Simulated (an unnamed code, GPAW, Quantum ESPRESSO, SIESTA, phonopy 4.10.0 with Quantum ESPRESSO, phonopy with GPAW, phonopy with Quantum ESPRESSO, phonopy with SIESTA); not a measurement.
# Li3SI (Pm-3m): zone-centre modes from displaced atoms

Is this structure of Li3SI (Pm-3m) stable at the zone centre, and do the programs agree?

Method: DFT PBE, scalar-relativistic, plane waves, JTH PAW pseudopotentials (first level), in Quantum ESPRESSO 7.5.

The structure was built from a prototype and need not be the compound's stable phase.

### 1. Set-up

It takes space group Pm-3m (No. 221, cubic). The conventional cell has a = 4.940 Å, b = 4.940 Å, c = 4.940 Å, α = 90.00°, β = 90.00°, γ = 90.00°. I has 12 Li at 3.49 Å nearest. S has 6 Li at 2.47 Å nearest. Nearest to Li lie 2 S at 2.47 Å and 8 Li at 3.49 Å and 4 I at 3.49 Å. Farther neighbours and most contacts between anions are not listed.

### 2. A probe with smearing

A cheap run with smearing and empty bands tells whether the crystal has a gap, which sets the smearing width and the k meshes later on.

This step: DFT PBE, scalar-relativistic, plane waves, PAW; PAW set soft_1 (unnamed code).

The input, input.yaml:

```yaml
crystal:
  lattice:
    - [4.94, 0.0, 0.0]
    - [0.0, 4.94, 0.0]
    - [0.0, 0.0, 4.94]
  atoms:
    - { symbol: I, position: [0.0, 0.0, 0.0] }
    - { symbol: S, position: [0.5, 0.5, 0.5] }
    - { symbol: Li, position: [0.5, 0.5, 0.0] }
    - { symbol: Li, position: [0.5, 0.0, 0.5] }
    - { symbol: Li, position: [0.0, 0.5, 0.5] }
kpoints:
  mp_grid: { grid: [4, 4, 4] }
hamiltonian:
  xc: pbe
  pseudopotentials: { kind: paw, paw: { folder: soft_1 } }
scf:
  occupations: { method: gaussian, width: 0.1 }
output:
  forces: true
  stress: true
  eigenvalues: true
```

The run is started by

```sh
$ dft run input.yaml --threads 2 --pin off --max-ram 5120MiB --backend cpu --events-out ev --progress --plain --runs-dir out
```

Numbers of over 12 decimals in the logs are rounded to 6 here.

The program printed:

```text
Engine: dft, aarch64-unknown-linux-gnu
Pseudopotentials: kind: paw
Pseudopotential: I, paw, valence charge 17, recommended cutoff 420 eV (normal), soft_1/I.paw
Pseudopotential: S, paw, valence charge 6, recommended cutoff 420 eV (normal), soft_1/S.paw
Pseudopotential: Li, paw, valence charge 3, recommended cutoff 420 eV (normal), soft_1/Li.paw
Functional definition: PBE
  parameter kappa = 0.804
  parameter beta = 0.066725
  exchange = pbe_x(kappa = kappa, mu = beta*pi^2/3)
  correlation = pbe_c(beta = beta)
Crystal: 5 atoms, lattice volume = 120.554 Å³
Basis set: ecut = 420 eV, 2373 PW (Γ), exchange–correlation on 72×72×72 points (8 copies of the dense FFT grid, shifted against one another)
Bands: 21, of which v1, the nominal top of the filled ones, is band 16 counted from 1 (15 counted from 0)
Symmetry: 48 space group operations
Space group: Pm-3m (ITA 221), of the structure as read, at distance tolerance 4.9e-5 Å
[...]
Σ components = -9035.204310   (vs F -9035.204310, Δ=0.00e0)
--- Forces (eV/Å), atoms counted from 1 ---
  atom   1  I     -0.00000000    -0.00000000    -0.00000000
  atom   2  S      0.00000000    -0.00000000     0.00000000
  atom   3  Li     0.00000000    -0.00000000    -0.00000000
  atom   4  Li     0.00000000    -0.00000000     0.00000000
  atom   5  Li     0.00000000    -0.00000000     0.00000000
  max |Σ_I F_I| component: 2.80e-29 eV/Å
--- Stress (GPa, compression-positive) ---
       -2.658814      -0.000000       0.000000
        0.000000      -2.658814       0.000000
        0.000000       0.000000      -2.658814
  P = ⅓ Tr σ = -2.6588 GPa (-26.588 kbar)
--- Band table (eV; the first three rows and the last of 10) ---
  k-point 0: bands = [... 12 lower, 0.3202, 1.8540, 1.8540, 1.8540, 5.3468, 6.8384, 6.8384, 10.3073]
  k-point 1: bands = [... 12 lower, 0.5327, 1.3095, 1.6296, 1.6296, 6.2541, 6.9691, 7.7454, 9.0345]
  k-point 2: bands = [... 12 lower, 1.0386, 1.0386, 1.1054, 1.1054, 7.1414, 7.3612, 8.6083, 8.9449]
  k-point 9: bands = [... 12 lower, 0.2930, 1.0552, 1.0552, 1.0552, 8.3491, 8.3491, 8.3491, 8.8429]
[key lines of the parts left out:]
SCF converged after 8 iterations
Free energy (F): -9035.204310 eV
Fermi energy:    3.697641 eV
```

The job ended after 1.6 s (2 threads of Arm Neoverse V1, shared host; peak memory 0.34 GiB).

Worked out from the results:

| Item | Value |
| --- | --- |
| pressure | -2.659 GPa |
| gap on the k-mesh | 3.304 eV |
| volume per atom | 24.11 Å³ |

A gap of 3.3 eV opens on this mesh, so the crystal is taken as an insulator; the start stands at -2.7 GPa.

### 3. Relaxing the cell, Quantum ESPRESSO PBE

A level has its own equilibrium cell, which is sought here; levels that aren't relaxed below take the first one's cell. Plane waves with JTH PAW potentials: the basis doesn't move with the atoms and converges with the cutoff.

This step: DFT PBE, scalar-relativistic, plane waves, JTH PAW pseudopotentials (Quantum ESPRESSO 7.5).

The input, relax.py:

```python
import os
import numpy as np
from ase.io import read, write
from ase.calculators.espresso import Espresso, EspressoProfile
from ase.constraints import FixSymmetry
from ase.optimize import BFGS
from ase.filters import FrechetCellFilter

def calculator(label):
    return Espresso(profile=EspressoProfile(command='mpirun -n 2 pw.x -nk 2', pseudo_dir=os.path.abspath('pseudo')), directory=label,
                    pseudopotentials={'I': 'I.upf', 'S': 'S.upf', 'Li': 'Li.upf'}, kpts=(4, 4, 4),
                    input_data=dict(ecutwfc=68.0, ecutrho=340.0, occupations='smearing', smearing='gaussian', degauss=0.002, conv_thr=1e-10,
                                    mixing_beta=0.7, electron_maxstep=200, tprnfor=True, tstress=True))

atoms = read('POSCAR')
atoms.set_constraint(FixSymmetry(atoms, symprec=1e-3))
atoms.calc = calculator('relax')
opt = BFGS(FrechetCellFilter(atoms), trajectory='relax.traj')
if not opt.run(fmax=0.002, steps=80):
    raise RuntimeError('relaxation not converged')
print('cell', atoms.cell.cellpar().round(4), 'volume per atom', round(atoms.get_volume() / len(atoms), 4))
```

The input, POSCAR:

```
I  S  Li
 1.0000000000000000
     4.9400000000000004    0.0000000000000000    0.0000000000000000
     0.0000000000000000    4.9400000000000004    0.0000000000000000
     0.0000000000000000    0.0000000000000000    4.9400000000000004
 I   S   Li 
   1   1   3
Direct
  0.0000000000000000  0.0000000000000000  0.0000000000000000
  0.5000000000000000  0.5000000000000000  0.5000000000000000
  0.5000000000000000  0.5000000000000000  0.0000000000000000
  0.5000000000000000  0.0000000000000000  0.5000000000000000
  0.0000000000000000  0.5000000000000000  0.5000000000000000
```

The run is started by

```sh
$ python relax.py
```

The program printed:

```text
[clock times left out]
Step          Energy          fmax
BFGS:    0    -6677.461476        0.391900
BFGS:    1    -6677.468001        0.382643
BFGS:    2    -6677.587479        0.002524
BFGS:    3    -6677.587486        0.000353
cell [ 4.7422  4.7422  4.7422 90.     90.     90.    ] volume per atom 21.3294
```

Relaxation path:

| step | energy less that of the first step (eV) | volume (Å³) |
| --- | --- | --- |
| 1 | 0.0000 | 120.55 |
| 2 | -0.0065 | 120.15 |
| 3 | -0.1260 | 106.56 |
| 4 | -0.1260 | 106.65 |

| conventional cell, symmetrised | before | after | change |
| --- | --- | --- | --- |
| a (Å) | 4.940 | 4.742 | -4.0 % |
| b (Å) | 4.940 | 4.742 | -4.0 % |
| c (Å) | 4.940 | 4.742 | -4.0 % |
| volume (Å³/atom) | 24.11 | 21.33 | -11.5 % |

The relaxed structure:

```
I S Li
1.0
     4.74223    0.00000    0.00000
     0.00000    4.74223    0.00000
     0.00000    0.00000    4.74223
I S Li
1 1 3
Direct
  0.00000 0.00000 0.00000
  0.50000 0.50000 0.50000
  0.50000 0.50000 0.00000
  0.50000 0.00000 0.50000
  0.00000 0.50000 0.50000
```

Worked out from the results:

| Quantity | Value |
| --- | --- |
| volume per atom | 21.33 Å³ |

The cutoff is raised for this step, since the stress converges more slowly than the forces and a low one would shrink the cell.

### 4. Forces on displaced atoms, Quantum ESPRESSO PBE (own cell)

At the zone centre all cells move alike, so single atoms of the unit cell are moved, by 0.03 Å along the few directions that symmetry leaves unlike.

The input, forces.py:

```python
import os
import numpy as np
from ase.io import read, write
from ase.calculators.espresso import Espresso, EspressoProfile
from glob import glob

def calculator(label):
    return Espresso(profile=EspressoProfile(command='mpirun -n 2 pw.x -nk 2', pseudo_dir=os.path.abspath('pseudo')), directory=label,
                    pseudopotentials={'I': 'I.upf', 'S': 'S.upf', 'Li': 'Li.upf'}, kpts=(4, 4, 4),
                    input_data=dict(ecutwfc=50.0, ecutrho=250.0, occupations='smearing', smearing='gaussian', degauss=0.002, conv_thr=1e-10,
                                    mixing_beta=0.7, electron_maxstep=200, tprnfor=True, tstress=False))

forces = []
for name in sorted(glob('POSCAR-*')):
    atoms = read(name, format='vasp')
    atoms.calc = calculator(name.replace('POSCAR', 'disp'))
    forces.append(atoms.get_forces())
    print(name, 'energy', round(atoms.get_potential_energy(), 6), 'eV  largest force', round(float(abs(forces[-1]).max()), 5), 'eV/A', flush=True)
np.save('forces.npy', np.array(forces))
```

The input, POSCAR:

```
I  S  Li
 1.0000000000000000
     4.7422312999999994    0.0000000000000000    0.0000000000000000
     0.0000000000000000    4.7422312999999994    0.0000000000000000
     0.0000000000000000    0.0000000000000000    4.7422312999999994
 I   S   Li 
   1   1   3
Direct
  0.0000000000000000  0.0000000000000000  0.0000000000000000
  0.5000000000000000  0.5000000000000000  0.5000000000000000
  0.5000000000000000  0.5000000000000000  0.0000000000000000
  0.5000000000000000  0.0000000000000000  0.5000000000000000
  0.0000000000000000  0.5000000000000000  0.5000000000000000
```

The input, displace.py:

```python
import phonopy
from phonopy.interface.calculator import read_crystal_structure, write_supercells_with_displacements

cell, info = read_crystal_structure('POSCAR', interface_mode='vasp')
ph = phonopy.Phonopy(cell, supercell_matrix=[1, 1, 1], primitive_matrix='P')
ph.generate_displacements(distance=0.03)
write_supercells_with_displacements('vasp', ph.supercell, ph.supercells_with_displacements)
ph.save('phonopy_disp.yaml')
print(len(ph.supercells_with_displacements), 'displaced supercells of', len(ph.supercell), 'atoms')
```

The run is started by

```sh
$ python displace.py
$ python forces.py
```

The program printed:

```text
POSCAR-001 energy -6677.575015 eV  largest force 0.03905 eV/A
POSCAR-002 energy -6677.572786 eV  largest force 0.17318 eV/A
POSCAR-003 energy -6677.574346 eV  largest force 0.09821 eV/A
```

Hardware: 2 MPI ranks.

The largest force components lie between 0.039 and 0.17 eV/Å. The forces are taken at 50 Ry, well under the cutoff of the relaxation, so they carry a larger basis error.

### 5. Force constants by phonopy, Quantum ESPRESSO PBE (own cell)

Forces over shifts give the constants, symmetry fills in the rest, and the drift of the forces is removed so that the acoustic modes vanish at Γ.

The input, phonons.py:

```python
import numpy as np
import phonopy

ph = phonopy.load('phonopy_disp.yaml', produce_fc=False, is_nac=False)
f = np.load('forces.npy')
ph.forces = f - f.mean(axis=1, keepdims=True)
ph.produce_force_constants()
ph.symmetrize_force_constants()
ph.run_qpoints([[0, 0, 0]])
print('THz', np.round(ph.qpoints.frequencies[0], 3))
ph.set_irreps([0, 0, 0], degeneracy_tolerance=0.05)
ph.show_irreps()
```

The run is started by

```sh
$ python phonons.py
```

The program printed:

```text
THz [-1.167 -1.167 -1.167 -0.    -0.     0.     0.708  0.708  0.708  4.401
  4.401  4.401 13.955 13.955 13.955]

-------------------------------
  Irreducible representations
-------------------------------
q-point: [0. 0. 0.]
Point group: m-3m
Point group at q-point: m-3m

Original rotation matrices:

     1         2         3         4         5         6
 --------  --------  --------  --------  --------  --------
  1  0  0  -1  0  0   0 -1  0   0  1  0  -1  0  0   1  0  0
  0  1  0   0 -1  0   1  0  0  -1  0  0   0 -1  0   0  1  0
  0  0  1   0  0 -1   0  0  1   0  0 -1   0  0  1   0  0 -1

     7         8         9        10        11        12
 --------  --------  --------  --------  --------  --------
  0  1  0   0 -1  0   1  0  0  -1  0  0   0 -1  0   0  1  0
 -1  0  0   1  0  0   0 -1  0   0  1  0  -1  0  0   1  0  0
  0  0  1   0  0 -1   0  0 -1   0  0  1   0  0 -1   0  0  1

    13        14        15        16        17        18
 --------  --------  --------  --------  --------  --------
 -1  0  0   1  0  0   0  1  0   0 -1  0   0  0  1   0  0 -1
  0  1  0   0 -1  0   1  0  0  -1  0  0   1  0  0  -1  0  0
  0  0 -1   0  0  1   0  0 -1   0  0  1   0  1  0   0 -1  0

    19        20        21        22        23        24
 --------  --------  --------  --------  --------  --------
  0  0  1   0  0 -1   0  0  1   0  0 -1   0  0  1   0  0 -1
  0 -1  0   0  1  0  -1  0  0   1  0  0   0  1  0   0 -1  0
  1  0  0  -1  0  0   0 -1  0   0  1  0  -1  0  0   1  0  0

    25        26        27        28        29        30
 --------  --------  --------  --------  --------  --------
  0  0 -1   0  0  1   0  0 -1   0  0  1   0  0 -1   0  0  1
  1  0  0  -1  0  0   0 -1  0   0  1  0  -1  0  0   1  0  0
  0 -1  0   0  1  0  -1  0  0   1  0  0   0  1  0   0 -1  0

    31        32        33        34        35        36
 --------  --------  --------  --------  --------  --------
  0  0 -1   0  0  1   0  1  0   0 -1  0   1  0  0  -1  0  0
[...]
37        38        39        40        41        42
 --------  --------  --------  --------  --------  --------
[...]
43        44        45        46        47        48
 --------  --------  --------  --------  --------  --------
[...]
Transformation matrix:

 1.000  0.000  0.000
 0.000  1.000  0.000
 0.000  0.000  1.000

Rotation matrices after transformation matrix:

     E         i        C4        S4       C4^2       sgh
 --------  --------  --------  --------  --------  --------
[...]
C4        S4       C4^2       sgh       C2        sgd
 --------  --------  --------  --------  --------  --------
[...]
C4^2       sgh       C2        sgd       C3        S6
 --------  --------  --------  --------  --------  --------
[...]
C2        sgd       C3        S6        C4        S4
 --------  --------  --------  --------  --------  --------
[...]
C3        S6        C2        sgd       C3        S6
 --------  --------  --------  --------  --------  --------
[...]
C4        S4        C3        S6        C4        S4
 --------  --------  --------  --------  --------  --------
[...]
0  1  0   0 -1  0   0  0  1   0  0 -1   0  0  1   0  0 -1
  1  0  0  -1  0  0   1  0  0  -1  0  0   0 -1  0   0  1  0

    C3        S6        C2        sgd       C3        S6
 --------  --------  --------  --------  --------  --------
  0 -1  0   0  1  0  -1  0  0   1  0  0   0 -1  0   0  1  0
  0  0  1   0  0 -1   0  0  1   0  0 -1   0  0 -1   0  0  1
 -1  0  0   1  0  0   0  1  0   0 -1  0   1  0  0  -1  0  0

    C2        sgd       C3        S6        C4        S4
 --------  --------  --------  --------  --------  --------
 -1  0  0   1  0  0   0  1  0   0 -1  0   1  0  0  -1  0  0
  0  0 -1   0  0  1   0  0 -1   0  0  1   0  0 -1   0  0  1
  0 -1  0   0  1  0  -1  0  0   1  0  0   0  1  0   0 -1  0

Character table:

  1 (  -1.167): T1u
    ( 3,   0.0) ( 3, 180.0) ( 1,   0.0) ( 1, 180.0) ( 1, 180.0) ( 1,   0.0)
    ( 1,   0.0) ( 1, 180.0) ( 1, 180.0) ( 1,   0.0) ( 1, 180.0) ( 1,   0.0)
    ( 1, 180.0) ( 1,   0.0) ( 1, 180.0) ( 1,   0.0) ( 0,   0.0) ( 0,   0.0)
    ( 1, 180.0) ( 1,   0.0) ( 0,   0.0) ( 0,   0.0) ( 1,   0.0) ( 1, 180.0)
    ( 0,   0.0) ( 0,   0.0) ( 1, 180.0) ( 1,   0.0) ( 0,   0.0) ( 0,   0.0)
    ( 1,   0.0) ( 1, 180.0) ( 0,   0.0) ( 0,   0.0) ( 1,   0.0) ( 1, 180.0)
    ( 0,   0.0) ( 0,   0.0) ( 1, 180.0) ( 1,   0.0) ( 0,   0.0) ( 0,   0.0)
    ( 1, 180.0) ( 1,   0.0) ( 0,   0.0) ( 0,   0.0) ( 1,   0.0) ( 1, 180.0)

  4 (  -0.000): T1u
    ( 3,   0.0) ( 3, 180.0) ( 1,   0.0) ( 1, 180.0) ( 1, 180.0) ( 1,   0.0)
    ( 1,   0.0) ( 1, 180.0) ( 1, 180.0) ( 1,   0.0) ( 1, 180.0) ( 1,   0.0)
    ( 1, 180.0) ( 1,   0.0) ( 1, 180.0) ( 1,   0.0) ( 0,   0.0) ( 0,   0.0)
    ( 1, 180.0) ( 1,   0.0) ( 0,   0.0) ( 0,   0.0) ( 1,   0.0) ( 1, 180.0)
    ( 0,   0.0) ( 0,   0.0) ( 1, 180.0) ( 1,   0.0) ( 0,   0.0) ( 0,   0.0)
    ( 1,   0.0) ( 1, 180.0) ( 0,   0.0) ( 0,   0.0) ( 1,   0.0) ( 1, 180.0)
    ( 0,   0.0) ( 0,   0.0) ( 1, 180.0) ( 1,   0.0) ( 0,   0.0) ( 0,   0.0)
    ( 1, 180.0) ( 1,   0.0) ( 0,   0.0) ( 0,   0.0) ( 1,   0.0) ( 1, 180.0)

  7 (   0.708): T2u
[...]
10 (   4.401): T1u
[...]
13 (  13.955): T1u
    ( 3,   0.0) ( 3, 180.0) ( 1,   0.0) ( 1, 180.0) ( 1, 180.0) ( 1,   0.0)
    ( 1,   0.0) ( 1, 180.0) ( 1, 180.0) ( 1,   0.0) ( 1, 180.0) ( 1,   0.0)
    ( 1, 180.0) ( 1,   0.0) ( 1, 180.0) ( 1,   0.0) ( 0,   0.0) ( 0,   0.0)
    ( 1, 180.0) ( 1,   0.0) ( 0,   0.0) ( 0,   0.0) ( 1,   0.0) ( 1, 180.0)
    ( 0,   0.0) ( 0,   0.0) ( 1, 180.0) ( 1,   0.0) ( 0,   0.0) ( 0,   0.0)
    ( 1,   0.0) ( 1, 180.0) ( 0,   0.0) ( 0,   0.0) ( 1,   0.0) ( 1, 180.0)
    ( 0,   0.0) ( 0,   0.0) ( 1, 180.0) ( 1,   0.0) ( 0,   0.0) ( 0,   0.0)
    ( 1, 180.0) ( 1,   0.0) ( 0,   0.0) ( 0,   0.0) ( 1,   0.0) ( 1, 180.0)
```

Worked out from the results:

| Property | Result |
| --- | --- |
| highest optical zone-centre mode (no LO-TO term) | 465.5 cm⁻¹ |
| lowest optical zone-centre mode | -38.94 cm⁻¹ |

No LO-TO term; unit eigenvectors of the mass-weighted matrix. The modes at Γ (shares of kinetic energy by element, %) (negative means imaginary):

| mode | frequency (cm⁻¹) | symmetry | I % | S % | Li % |
| --- | --- | --- | --- | --- | --- |
| 1 | -38.9 | T1u | 20 | 6 | 74 |
| 2 | -38.9 | T1u | 20 | 6 | 74 |
| 3 | -38.9 | T1u | 20 | 6 | 74 |
| 4 | 0.0 | T1u | 71 | 18 | 12 |
| 5 | 0.0 | T1u | 71 | 18 | 12 |
| 6 | 0.0 | T1u | 71 | 18 | 12 |
| 7 | 23.6 | T2u | 0 | 0 | 100 |
| 8 | 23.6 | T2u | 0 | 0 | 100 |
| 9 | 23.6 | T2u | 0 | 0 | 100 |
| 10 | 146.8 | T1u | 10 | 59 | 31 |
| 11 | 146.8 | T1u | 10 | 59 | 31 |
| 12 | 146.8 | T1u | 10 | 59 | 31 |
| 13 | 465.5 | T1u | 0 | 17 | 83 |
| 14 | 465.5 | T1u | 0 | 17 | 83 |
| 15 | 465.5 | T1u | 0 | 17 | 83 |

Displacements in mode 2 (-38.9 cm⁻¹), the largest set to 1:
```
I1  -0.17 -0.09  0.07
S2   0.20  0.10 -0.08
Li3  1.00  0.52 -0.11
Li4  1.00  0.14 -0.42
Li5  0.27  0.52 -0.42
```

Displacements in mode 13 (465.5 cm⁻¹), the largest set to 1:
```
I1   0.00  0.00  0.00
S2   0.00  0.00 -0.21
Li3  0.00  0.00  1.00
Li4  0.00 -0.02 -0.04
Li5  0.00  0.00 -0.04
```

The lowest optical mode at Γ is imaginary, 39i cm⁻¹.

### 6. Forces on displaced atoms, GPAW PBE

Plane waves don't move with the atoms and converge with the cutoff; the PAW setups add fixed atomic parts.

This step: DFT PBE, scalar-relativistic, plane waves, GPAW PAW setups (GPAW 26.7.0).

The input, forces.py:

```python
import os
import numpy as np
from ase.io import read, write
from gpaw import GPAW, PW, FermiDirac
from glob import glob
from ase.parallel import parprint, world

def calculator(label):
    return GPAW(mode=PW(650), xc='PBE', kpts={'size': (4, 4, 4), 'gamma': True}, occupations=FermiDirac(0.01),
                convergence={'forces': 1e-4, 'density': 1e-7}, maxiter=200, txt=label + '.txt')

forces = []
for name in sorted(glob('POSCAR-*')):
    atoms = read(name, format='vasp')
    atoms.calc = calculator(name.replace('POSCAR', 'disp'))
    forces.append(atoms.get_forces())
    parprint(name, 'energy', round(atoms.get_potential_energy(), 6), 'eV  largest force', round(float(abs(forces[-1]).max()), 5), 'eV/A', flush=True)
if world.rank == 0:
    np.save('forces.npy', np.array(forces))
```

POSCAR is that of step 4.

displace.py is that of step 4.

The run is started by

```sh
$ python displace.py
$ mpirun -n 2 gpaw python forces.py
```

The program printed:

```text
POSCAR-001 energy -17.474654 eV  largest force 0.03889 eV/A
POSCAR-002 energy -17.472381 eV  largest force 0.17746 eV/A
POSCAR-003 energy -17.473906 eV  largest force 0.10577 eV/A
```

Numbers from this step:

| Property | Result |
| --- | --- |
| net force left over, by displaced cell | 0, 2.00e-5, 0 eV/Å |

The largest force components lie between 0.039 and 0.18 eV/Å.

[end of part 1 of 3]

[Host names and launcher messages were left out of these logs when they were recorded.]

[Logs are printed without paths, hosts, clocks, repeated set-up lines and the standing remarks that a program may print on its own settings, such as how far it seeks lower states.]

[Hosts, paths, dates, database ids (printed as entryN), source tags and the programs' standing remarks are cut or masked in the printed files.]
